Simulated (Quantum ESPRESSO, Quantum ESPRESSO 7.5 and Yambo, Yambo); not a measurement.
# A GW chain in Yambo: SnS2 (1T monolayer)

Wanted: ground state, empty states, screening and self-energy for SnS2 (1T monolayer).

Main program and level: Quantum ESPRESSO 7.5 and Yambo 5.3.0; PBE and many-body steps on it, plane waves.

### 1. The structure

The cell holds 3 atoms: 1 Sn and 2 S. Its edges and angles: a = 3.623 Å, b = 3.623 Å, c = 15.000 Å, α = 90.0°, β = 90.0°, γ = 120.0°. It derives from  ([{'formula': 'SnS2', 'spacegroup': 164, 'source': 'prototype of the bulk crystal'}]). Vacuum lies along c.

The start is a generated structure, not a measured one.

### 2. Relaxation

This step: Quantum ESPRESSO 7.5; DFT, PBE, plane waves, norm-conserving pseudopotentials.

A relaxation at this level of theory: leftover forces would pass straight into the levels.

Input file pw.in:

```
&control
  calculation = 'vc-relax'
  prefix = 'x'
  outdir = 'o'
  pseudo_dir = 'pseudo'
  forc_conv_thr = 4e-4
  nstep = 60
/
&system
  ibrav = 0
  nat = 3
  ntyp = 2
  ecutwfc = 82.8
  nbnd = 18
  force_symmorphic = .true.
  occupations = 'smearing'
  smearing = 'fd'
  degauss = 0.002
/
&electrons
  conv_thr = 1e-9
  electron_maxstep = 80
  mixing_beta = 0.5
/
&ions
/
&cell
  press_conv_thr = 0.3
  cell_dofree = '2Dxy'
/
ATOMIC_SPECIES
  Sn 118.71 Sn.upf
  S 32.06 S.upf
CELL_PARAMETERS angstrom
  3.6225534800 0.0000000000 0.0000000000
  -1.8112767400 3.1372233402 0.0000000000
  0.0000000000 0.0000000000 15.0000000000
ATOMIC_POSITIONS crystal
  Sn 0.0000000000 0.0000000000 0.5000000000
  S 0.3333333333 0.6666666667 0.5981320825
  S 0.6666666667 0.3333333333 0.4018679175
K_POINTS automatic
  9 9 1 0 0 0
```

Launch:

```console
$ OMP_NUM_THREADS=1 mpirun -n 8 pw.x -nk 8 -in pw.in > pw.out
```

Output:

```text
Program PWSCF v.7.5 starts

     This program is part of the open-source Quantum ESPRESSO suite
     for quantum simulation of materials; please cite
         "P. Giannozzi et al., J. Phys.:Condens. Matter 21 395502 (2009);
         "P. Giannozzi et al., J. Phys.:Condens. Matter 29 465901 (2017);
         "P. Giannozzi et al., J. Chem. Phys. 152 154105 (2020);
     in publications or presentations arising from this work. More details at
     Message from routine setup:
     using ibrav=0 with symmetry is DISCOURAGED, use correct ibrav instead

     G-vector sticks info

     bravais-lattice index     =            0
     lattice parameter (alat)  =       6.8456  a.u.
     unit-cell volume          =    1150.3980 (a.u.)^3
     number of atoms/cell      =            3
     number of atomic types    =            2
     number of electrons       =        26.00
     number of Kohn-Sham states=           18
     kinetic-energy cutoff     =      82.8000  Ry
     charge density cutoff     =     331.2000  Ry
     scf convergence threshold =      1.0E-09
     mixing beta               =       0.5000
     number of iterations used =            8  plain     mixing
     energy convergence thresh.=      1.0E-04
     force convergence thresh. =      4.0E-04
     press convergence thresh. =      3.0E-01
     Exchange-correlation= PBE
                           (   1   4   3   4   0   0   0)
     nstep                     =           60

     celldm(1)=   6.845634  celldm(2)=   0.000000  celldm(3)=   0.000000
     celldm(4)=   0.000000  celldm(5)=   0.000000  celldm(6)=   0.000000

     crystal axes: (cart. coord. in units of alat)
               a(1) = (   1.000000   0.000000   0.000000 )
               a(2) = (  -0.500000   0.866025   0.000000 )
               a(3) = (   0.000000   0.000000   4.140726 )

     reciprocal axes: (cart. coord. in units 2 pi/alat)
               b(1) = (  1.000000  0.577350 -0.000000 )
               b(2) = (  0.000000  1.154701  0.000000 )
               b(3) = (  0.000000 -0.000000  0.241504 )
     Pseudo is Norm-conserving + core correction, Zval = 14.0
     Generated using ONCVPSP code by D. R. Hamann
     Using radial grid of 1628 points,  6 beta functions with:
     Pseudo is Norm-conserving + core correction, Zval =  6.0
     Generated using ONCVPSP code by D. R. Hamann
     Using radial grid of 1146 points,  6 beta functions with:
     Sn               14.00   118.71000     Sn( 1.00)
     S                 6.00    32.06000     S ( 1.00)

     12 Sym. Ops., with inversion, found

   Cartesian axes

     site n.     atom                  positions (alat units)
         1        Sn     tau(   1) = (   0.0000000   0.0000000   2.0703628  )
         2        S      tau(   2) = (  -0.0000000   0.5773503   2.4767008  )
[...]
S                 6.00    32.06000     S ( 1.00)

     12 Sym. Ops., with inversion, found

   Cartesian axes

     site n.     atom                  positions (alat units)
         1        Sn     tau(   1) = (   0.0000000   0.0000000   2.0703628  )
         2        S      tau(   2) = (  -0.0000000   0.5904848   2.4789930  )
         3        S      tau(   3) = (   0.5113748   0.2952424   1.6617326  )

     number of k points=    12  Fermi-Dirac smearing, width (Ry)=  0.0020
                       cart. coord. in units 2pi/alat
[...]
k(   11) = (   0.2172792   0.5017848   0.0000000), wk =   0.2962963
        k(   12) = (   0.3259188   0.5645079   0.0000000), wk =   0.0493827

     Dense  grid:   122403 G-vectors     FFT dimensions: (  45,  45, 180)

     Initial potential from superposition of free atoms

     starting charge      25.9984, renormalised to      26.0000
     Starting wfcs are   17 randomized atomic wfcs +    1 random wfcs

     per-process dynamical memory:    97.3 Mb

     Self-consistent Calculation

[...]
total energy              =    -201.84356260 Ry
[...]
iteration # 12     ecut=    82.80 Ry     beta= 0.50

     total energy              =    -201.84356260 Ry
     estimated scf accuracy    <          2.0E-11 Ry

     iteration # 13     ecut=    82.80 Ry     beta= 0.50

     End of self-consistent calculation

[...]
3.9070   4.8634

          k = 0.0000 0.2509 0.0000 ( 15302 PWs)   bands (ev):

   -22.5463 -22.5015 -22.4824 -22.4675 -22.4629 -14.4903 -12.9859  -6.9155
    -4.4015  -3.1998  -3.1454  -2.3098  -1.7967   0.9015   3.0406   4.2977
     4.4594   5.1527

          k = 0.0000 0.3763 0.0000 ( 15306 PWs)   bands (ev):

     [... further k-points ...]

     the Fermi energy is    -0.8805 ev

!    total energy              =    -201.84356260 Ry
     estimated scf accuracy    <          1.6E-12 Ry
     smearing contrib. (-TS)   =      -0.00000000 Ry
     internal energy E=F+TS    =    -201.84356260 Ry

     The total energy is F=E-TS. E is the sum of the following terms:
     one-electron contribution =    -565.28347194 Ry
     hartree contribution      =     289.27052573 Ry
     xc contribution           =     -56.81412056 Ry
     ewald contribution        =     130.98350417 Ry

     convergence has been achieved in  13 iterations

     Forces acting on atoms (cartesian axes, Ry/au):

[...]
atom    2 type  2   force =    -0.00000000   -0.00000000    0.00000859
     atom    3 type  2   force =     0.00000000   -0.00000000   -0.00000859

     Total force =     0.000012     Total SCF correction =     0.000003
     SCF correction compared to forces is large: reduce conv_thr to get better values

     Computing stress (Cartesian axis) and pressure

          total   stress  (Ry/bohr**3)                   (kbar)     P=       -0.02
[...]
0.00000000  -0.00000020  -0.00000000            0.00       -0.03       -0.00
   0.00000000   0.00000000  -0.00000006            0.00        0.00       -0.01

     XML data file, charge density, pseudopotentials, collected wavefunctions

=------------------------------------------------------------------------------=
   JOB DONE.
=------------------------------------------------------------------------------=
```

The job ended after 85 s (8 MPI ranks of Arm Neoverse V2, shared host; peak memory 1.2 GiB; 11 min of CPU time).

The steps of the relaxation:

```
step  energy less that of the first step (eV)  largest force (eV/Å)  volume (Å³)
   1                                   0.0000                0.4175       170.47
   2                                  -0.0179                0.2675       171.59
   3                                  -0.0310                0.1283       172.82
   4                                  -0.0415                0.0404       174.68
   5                                  -0.0444                0.1276       176.12
   6                                  -0.0455                0.1331       176.77
   7                                  -0.0469                0.1103       177.49
   8                                  -0.0483                0.0352       178.47
   9                                  -0.0484                0.0092       178.43
  10                                  -0.0484                0.0002       178.32
  11                                  -0.0485                0.0002       178.32
```

```
cell as run  before  after  change
      a (Å)   3.623  3.705  +2.3 %
      b (Å)   3.623  3.705  +2.3 %
```

The relaxed structure:

```
Sn S
1.0
     3.70497    0.00000    0.00000
    -1.85248    3.20859    0.00000
     0.00000    0.00000   15.00000
Sn S
1 2
Direct
  0.00000 0.00000 0.50000
  0.33333 0.66667 0.59869
  0.66667 0.33333 0.40131
```

### 3. Ground state

The ground-state density comes first.

Input file pw.in:

```
&control
  calculation = 'scf'
  prefix = 'x'
  outdir = 'o'
  pseudo_dir = 'pseudo'
  tprnfor = .true.
  tstress = .true.
/
&system
  ibrav = 0
  nat = 3
  ntyp = 2
  ecutwfc = 84.0
  nbnd = 22
  force_symmorphic = .true.
/
&electrons
  conv_thr = 1e-10
  electron_maxstep = 80
  mixing_beta = 0.5
/
ATOMIC_SPECIES
  Sn 118.71 Sn.upf
  S 32.06 S.upf
CELL_PARAMETERS angstrom
  3.7049653027 -0.0000000002 0.0000000000
  -1.8524826512 3.2085940724 0.0000000000
  0.0000000000 0.0000000000 15.0000000000
ATOMIC_POSITIONS crystal
  Sn 0.0000000000 0.0000000000 0.5000000000
  S 0.3333333333 0.6666666667 0.5986856542
  S 0.6666666667 0.3333333333 0.4013143458
K_POINTS automatic
  9 9 1 0 0 0
```

Output:

```text
[banner, memory and clock lines left out]
Program PWSCF v.7.5 starts

     Message from routine setup:
     using ibrav=0 with symmetry is DISCOURAGED, use correct ibrav instead

     G-vector sticks info

     bravais-lattice index     =            0
     lattice parameter (alat)  =       7.0014  a.u.
     unit-cell volume          =    1203.3356 (a.u.)^3
     number of atoms/cell      =            3
     number of atomic types    =            2
     number of electrons       =        34.00
     number of Kohn-Sham states=           22
     kinetic-energy cutoff     =      84.0000  Ry
     charge density cutoff     =     336.0000  Ry
     scf convergence threshold =      1.0E-10
     mixing beta               =       0.5000
     number of iterations used =            8  plain     mixing
     Exchange-correlation= PBE
                           (   1   4   3   4   0   0   0)

     celldm(1)=   7.001370  celldm(2)=   0.000000  celldm(3)=   0.000000
     celldm(4)=   0.000000  celldm(5)=   0.000000  celldm(6)=   0.000000

     crystal axes: (cart. coord. in units of alat)
               a(1) = (   1.000000  -0.000000   0.000000 )
               a(2) = (  -0.500000   0.866025   0.000000 )
               a(3) = (   0.000000   0.000000   4.048621 )

     reciprocal axes: (cart. coord. in units 2 pi/alat)
               b(1) = (  1.000000  0.577350 -0.000000 )
               b(2) = (  0.000000  1.154701 -0.000000 )
               b(3) = ( -0.000000 -0.000000  0.246998 )
     Pseudo is Norm-conserving + core correction, Zval = 22.0
     Generated using ONCVPSP code by D. R. Hamann
     Using radial grid of 1628 points,  6 beta functions with:
     Pseudo is Norm-conserving + core correction, Zval =  6.0
     Generated using ONCVPSP code by D. R. Hamann
     Using radial grid of 1146 points,  6 beta functions with:
     Sn               22.00   118.71000     Sn( 1.00)
     S                 6.00    32.06000     S ( 1.00)

     12 Sym. Ops., with inversion, found

   Cartesian axes

     site n.     atom                  positions (alat units)
         1        Sn     tau(   1) = (   0.0000000   0.0000000   2.0243105  )
         2        S      tau(   2) = (  -0.0000000   0.5773503   2.4238513  )
         3        S      tau(   3) = (   0.5000000   0.2886751   1.6247697  )

     number of k points=    12
                       cart. coord. in units 2pi/alat
        k(    1) = (   0.0000000   0.0000000   0.0000000), wk =   0.0246914
        k(    2) = (   0.0000000   0.1283001   0.0000000), wk =   0.1481481
        k(    3) = (   0.0000000   0.2566001   0.0000000), wk =   0.1481481
        k(    4) = (   0.0000000   0.3849002   0.0000000), wk =   0.1481481
        k(    5) = (   0.0000000   0.5132002   0.0000000), wk =   0.1481481
        k(    6) = (   0.1111111   0.1924501   0.0000000), wk =   0.1481481
        k(    7) = (   0.1111111   0.3207501   0.0000000), wk =   0.2962963
        k(    8) = (   0.1111111   0.4490502   0.0000000), wk =   0.2962963
        k(    9) = (   0.1111111   0.5773503   0.0000000), wk =   0.1481481
        k(   10) = (   0.2222222   0.3849002   0.0000000), wk =   0.1481481
        k(   11) = (   0.2222222   0.5132002   0.0000000), wk =   0.2962963
        k(   12) = (   0.3333333   0.5773503   0.0000000), wk =   0.0493827

     Dense  grid:   125187 G-vectors     FFT dimensions: (  45,  45, 180)

     Initial potential from superposition of free atoms

     starting charge      33.9984, renormalised to      34.0000
     Starting wfcs are   21 randomized atomic wfcs +    1 random wfcs

     per-process dynamical memory:    97.9 Mb

     Self-consistent Calculation

     iteration #  1     ecut=    84.00 Ry     beta= 0.50

     Threshold (ethr) on eigenvalues was too large:
     Diagonalizing with lowered threshold

     total energy              =    -487.33430170 Ry
     estimated scf accuracy    <       0.13701228 Ry

     iteration #  2     ecut=    84.00 Ry     beta= 0.50

     total energy              =    -487.36248282 Ry
     estimated scf accuracy    <       0.03143106 Ry

     iteration #  3     ecut=    84.00 Ry     beta= 0.50

     total energy              =    -487.36932543 Ry
     estimated scf accuracy    <       0.00343174 Ry

     iteration #  4     ecut=    84.00 Ry     beta= 0.50

     total energy              =    -487.36970032 Ry
     estimated scf accuracy    <       0.00038707 Ry

     iteration #  5     ecut=    84.00 Ry     beta= 0.50

     total energy              =    -487.36971682 Ry
     estimated scf accuracy    <       0.00001526 Ry

     iteration #  6     ecut=    84.00 Ry     beta= 0.50

     total energy              =    -487.36972084 Ry
     estimated scf accuracy    <       0.00000101 Ry

     iteration #  7     ecut=    84.00 Ry     beta= 0.50

     total energy              =    -487.36972109 Ry
     estimated scf accuracy    <       0.00000008 Ry

     iteration #  8     ecut=    84.00 Ry     beta= 0.50

     total energy              =    -487.36972110 Ry
     estimated scf accuracy    <       0.00000003 Ry

     iteration #  9     ecut=    84.00 Ry     beta= 0.50

     total energy              =    -487.36972110 Ry
     estimated scf accuracy    <          6.1E-10 Ry

     iteration # 10     ecut=    84.00 Ry     beta= 0.50

     total energy              =    -487.36972111 Ry
     estimated scf accuracy    <          2.3E-10 Ry

     iteration # 11     ecut=    84.00 Ry     beta= 0.50

     End of self-consistent calculation

          k = 0.0000 0.0000 0.0000 ( 15641 PWs)   bands (ev):

  -130.2407 -86.0157 -86.0157 -86.0130 -22.2291 -22.2291 -22.1961 -22.1729
   -22.1729 -14.6974 -13.0124  -6.2774  -2.2021  -1.9342  -1.9342  -1.5747
    -1.5747   0.8249   2.3262   3.9262   3.9262   4.8757

          k = 0.0000 0.1283 0.0000 ( 15663 PWs)   bands (ev):

  -130.2408 -86.0157 -86.0157 -86.0129 -22.2354 -22.2229 -22.1915 -22.1771
   -22.1727 -14.5677 -12.9217  -6.3248  -2.8190  -2.2879  -2.1446  -2.0462
    -1.4791   1.2564   2.9110   3.8010   4.2076   5.1554

          k = 0.0000 0.2566 0.0000 ( 15634 PWs)   bands (ev):

  -130.2407 -86.0159 -86.0157 -86.0129 -22.2537 -22.2094 -22.1895 -22.1753
   -22.1690 -14.1930 -12.6901  -6.6175  -4.1052  -2.9058  -2.8521  -2.0186
    -1.5042   1.2009   3.3362   4.5912   4.7617   5.4450

          k = 0.0000 0.3849 0.0000 ( 15634 PWs)   bands (ev):

     [... further k-points ...]

     highest occupied, lowest unoccupied level (ev):    -1.4791    0.1481

!    total energy              =    -487.36972111 Ry
     estimated scf accuracy    <          9.2E-11 Ry

     The total energy is the sum of the following terms:
     one-electron contribution =   -1257.90756525 Ry
     hartree contribution      =     619.66937787 Ry
     xc contribution           =     -66.73088927 Ry
     ewald contribution        =     217.59935555 Ry

     convergence has been achieved in  11 iterations

     Forces acting on atoms (cartesian axes, Ry/au):

     atom    1 type  1   force =     0.00000000    0.00000000    0.00000000
     atom    2 type  2   force =     0.00000000   -0.00000000   -0.00098275
     atom    3 type  2   force =    -0.00000000   -0.00000000    0.00098275

     Total force =     0.001390     Total SCF correction =     0.000027

     Computing stress (Cartesian axis) and pressure

          total   stress  (Ry/bohr**3)                   (kbar)     P=       -5.95
  -0.00004060  -0.00000000   0.00000000           -5.97       -0.00        0.00
  -0.00000000  -0.00004060   0.00000000           -0.00       -5.97        0.00
   0.00000000   0.00000000  -0.00004006            0.00        0.00       -5.89

     XML data file, charge density, pseudopotentials, collected wavefunctions
```

Run time: 16 s. Hardware: 8 MPI ranks; peak memory 1.1 GiB.

Numbers from this step:

```
total energy               : -6631.0029 eV
gap                        : 1.627 eV
k of the valence top       : 0, 0.1111, 0
k of the conduction bottom : 0, 0.4444, 0
least direct gap           : 1.844 eV
pressure                   : -0.595 GPa
```

The gap is indirect, with the least direct gap 0.22 eV higher.

With these pseudopotential files and this cutoff the stress is not reliable, so the pressure is no result.

(Part 1 of 3 ends here.)

[Paths, hosts, dates, memory and timing lines, banners, echoed tables and standing remarks are left out of the program output.]

[Logs are printed without paths, hosts, clocks, repeated set-up lines and the standing remarks that a program may print on its own settings, such as how far it seeks lower states.]

[Runs of the session that timed out or met a known fault of the program may be left out.]

[Hosts, paths, dates, database ids (printed as entryN), source tags and the programs' standing remarks are cut or masked in the printed files.]
